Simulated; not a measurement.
**Magnetic state of zigzag V chain from several starts**

Wanted: the moments of zigzag V chain and the energy of each order that was tried.

Calculated with an electronic-structure code; LDA; plane-wave spin-polarised DFT, collinear, default PAW files, relaxation of atoms.

Most raw output is cut from this account.

**1. The structure**

The cell holds 2 atoms: 2 V. Its edges and angles: a = 12.000 Å, b = 12.000 Å, c = 2.959 Å, α = 90.0°, β = 90.0°, γ = 90.0°. model lattice. Vacuum lies along a and b. The structure's axis is c.

**2. Coarse relaxation**

The free atoms are relaxed at fixed cell.

Contents of input.yaml:

```yaml
crystal:
  lattice:
    - [12.0, 0.0, 0.0]
    - [0.0, 12.0, 0.0]
    - [0.0, 0.0, 2.9592]
  atoms:
    - { symbol: V, position: [0.4178, 0.5, 0.0], spin: 1.5 }
    - { symbol: V, position: [0.5822, 0.5, 0.5], spin: 1.5 }
magnetization:
  spin_polarized: true
kpoints:
  mp_grid: { grid: [1, 1, 8] }
hamiltonian:
  xc: lda
scf:
  occupations: { method: fermi_dirac, width: 0.1 }
  lower_state_search: "off"
relax:
  adjacent_minimum: "off"
  f_tol: 0.05
  max_steps: 40
```

Run with:

```sh
> dft run input.yaml --threads 4 --pin off --max-ram 8192MiB --backend cpu --events-out ev --progress --plain --runs-dir out
```

It took 15 s on 4 threads of Arm Neoverse V2, shared host; peak memory 0.6 GiB; 56 s of CPU time.

The steps of the relaxation:

| step | energy less that of the first step (eV) | largest force component (eV/Å) |
| --- | --- | --- |
| 1 | 0.0000 | 3.8669 |
| 2 | -0.9558 | 0.6026 |
| 3 | -0.9789 | 0.3518 |
| 4 | -1.0010 | 0.3399 |
| 5 | -0.9062 | 3.5885 |
| 6 | -1.0190 | 0.4433 |
| 7 | -1.1065 | 0.2314 |
| 8 | -1.1067 | 0.3094 |
| 9 | -1.1096 | 0.1074 |
| 10 | -1.1102 | 0.0198 |

Relaxation step 5 was tried and not accepted.

Forces are held to the 8 operations that the run works with; a distortion that breaks them can't arise in this run.

The atoms that moved most (Å):

| atom | dx | dy | dz | length |
| --- | --- | --- | --- | --- |
| V1 | 0.364 | 0.000 | 0.000 | 0.364 |
| V2 | -0.364 | 0.000 | 0.000 | 0.364 |

The relaxed structure:

```xyz
2
Lattice="12.0000 0.0000 0.0000 0.0000 12.0000 0.0000 0.0000 0.0000 2.9592" Properties=species:S:1:pos:R:3
V     5.3779    6.0000    0.0000
V     6.6221    6.0000    1.4796
```

The relaxation ends 555 meV an atom lower, with a largest force component of 0.020 eV/Å.

**3. Relaxation**

The relaxation goes on from the geometry reached so far.

input.yaml, the sections that differ from step 2:

```yaml
crystal:
  lattice:
    - [12.0, 0.0, 0.0]
    - [0.0, 12.0, 0.0]
    - [0.0, 0.0, 2.9592]
  atoms:
    - { symbol: V, position: [0.44815714, 0.5, 0.0], spin: 1.5 }
    - { symbol: V, position: [0.55184286, 0.5, 0.5], spin: 1.5 }
kpoints:
  mp_grid: { grid: [1, 1, 12] }
relax:
  adjacent_minimum: "off"
  f_tol: 0.01
  max_steps: 60
# magnetization, hamiltonian, scf: as in step 2
```

The job ended after 11 s (4 threads; peak memory 0.63 GiB; 40 s of CPU time).

Step by step:

| step | energy less that of the first step (eV) | largest force component (eV/Å) |
| --- | --- | --- |
| 1 | 0.0000 | 0.3621 |
| 2 | -0.0048 | 0.2933 |
| 3 | -0.0035 | 0.5078 |
| 4 | -0.0095 | 0.1005 |
| 5 | -0.0099 | 0.0414 |
| 6 | -0.0100 | 0.0010 |
| 7 | -0.0100 | 0.0010 |

Relaxation step 3 was tried and not accepted.

The run keeps the 8 symmetry operations that it works with, so distortions that break them were not tested.

The atoms that moved most (Å):

| atom | dx | dy | dz | length |
| --- | --- | --- | --- | --- |
| V1 | 0.023 | 0.000 | 0.000 | 0.023 |
| V2 | -0.023 | 0.000 | 0.000 | 0.023 |

Final coordinates:

```
V
1.0
    12.00000    0.00000    0.00000
     0.00000   12.00000    0.00000
     0.00000    0.00000    2.95920
V
2
Direct
  0.45008 0.50000 0.00000
  0.54992 0.50000 0.50000
```

The relaxation ends 5.0 meV an atom lower, with a largest force component of 0.0010 eV/Å.

**4. Order 1, typed as ferro ++**

The density is converged from the given moments; the state reached depends on that start.

All moments start parallel, the simplest order.

input.yaml, the sections that differ from step 3:

```yaml
crystal:
  lattice:
    - [12.0, 0.0, 0.0]
    - [0.0, 12.0, 0.0]
    - [0.0, 0.0, 2.9592]
  atoms:
    - { symbol: V, position: [0.45007737, 0.5, 0.0], spin: 1.5 }
    - { symbol: V, position: [0.54992263, 0.5, 0.5], spin: 1.5 }
checkpoint:
  write: ground.run
  compress: false
  write_wavefunctions: false
  write_every: 100000
# magnetization, kpoints, hamiltonian, scf: as in step 3
# relax: removed
```

Run time: 3.1 s. Hardware: 4 threads; peak memory 0.61 GiB.

The site moment vanishes on all atoms.

The run ends non-magnetic by the rule used here (no moment over 0.15 μB; the largest is 0.000).

**5. Start 2: antiferro +−**

Opposed moments come next; the k mesh has the same density, so that energies compare.

input.yaml, as its differences from that of step 4:

```diff
@@ -7,3 +7,3 @@
     - { symbol: V, position: [0.45007737, 0.5, 0.0], spin: 1.5 }
-    - { symbol: V, position: [0.54992263, 0.5, 0.5], spin: 1.5 }
+    - { symbol: V, position: [0.54992263, 0.5, 0.5], spin: -1.5 }
 magnetization:
```

Wall time 4.6 s (4 threads); peak memory 0.58 GiB.

The site moment vanishes on all atoms.

The run ends non-magnetic by the rule used here (no moment over 0.15 μB; the largest is 0.000).

**6. Outcome**

```json
{
 "lowest state found": "non-magnetic",
 "starts that kept a moment": "0 of 2"
}
```

None of the 2 starts keeps a moment, so these runs find no magnetism at this level; orders in larger cells may still exist. The runs' energies spread over under 0.001 meV an atom.

Caveats: Only free energies at a smearing of 0.1 eV are compared; with states at the Fermi level the differences shift at zero width. Only 1 distinct end states were reached, which is no proof of the ground state: further patterns and wavevectors are not in the ranking. The program's own search for lower states was off in the run that this rests on.

[Logs and program files are shortened in this print: banners, set-up blocks, solver, clock and traceback lines can be left out without a mark of their own.]

[Logs are printed without paths, hosts, clocks, repeated set-up lines and the standing remarks that a program may print on its own settings, such as how far it seeks lower states.]

[Hosts, paths, dates, database ids (printed as entryN), source tags and the programs' standing remarks are cut or masked in the printed files.]

[Where a cell is said to come from a database of computed structures, the database is the Materials Project.]
